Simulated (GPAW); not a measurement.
Computed results, one entry a study.

```
1T-BiTeBr monolayer: simulated STM images
1.0
     4.34079    0.00000    0.00000
    -2.17039    3.75923    0.00000
     0.00000    0.00000   21.56770
Br Bi Te
1 1 1
Direct
  0.66667 0.33333 0.41729
  0.00000 0.00000 0.50164
  0.33333 0.66667 0.58271
# method: GPAW, PAW setups; slab in vacuum (and 1 further level or step)
# program: GPAW 26.7.0
# settings of one run: mode pw, cutoff 400 eV, PBE, k mesh (9, 9), fermi-dirac smearing, smearing width 0.05 eV, nbands 160, dipole on, probe 6.8 Å, height 4 Å, vac 9 Å, STM (-0.5, 0.5) V
# cost: 2 runs, 9.7 min in all on 1 thread of Intel Xeon Platinum 8488C (Sapphire Rapids), shared host (the runs of this entry)
# notes: The levels nearest the Fermi level on the mesh lie 1.60 eV apart, so the slab is gapped there: the smearing puts the Fermi level inside the gap, and from either face the ionisation energy is the work function plus 0.85 eV. Both are Kohn-Sham levels on the mesh, and semilocal gaps are too small, so the affinity tends to come out too large and the ionisation energy too small. The relaxation of atoms and cell ran in a fully periodic cell without the dipole layer, so the atoms of this polar layer felt a small spurious field. The layer’s cell and atoms come from the relaxation; spin-orbit coupling and temperature are left out.
# work function, upper and lower face (Fermi level placed in the gap by the smearing): 4.938 and 5.719 eV
# ionisation energy from the upper face (highest filled level on the mesh): 5.79 eV
# electron affinity from the upper face (lowest empty Kohn-Sham level on the mesh): 4.20 eV
# dipole along the normal: 0.0702 e Å
```

[Logs are printed without paths, hosts, clocks, repeated set-up lines and the standing remarks that a program may print on its own settings, such as how far it seeks lower states.]

[Hosts, paths, dates, database ids (printed as entryN), source tags and the programs' standing remarks are cut or masked in the printed files.]
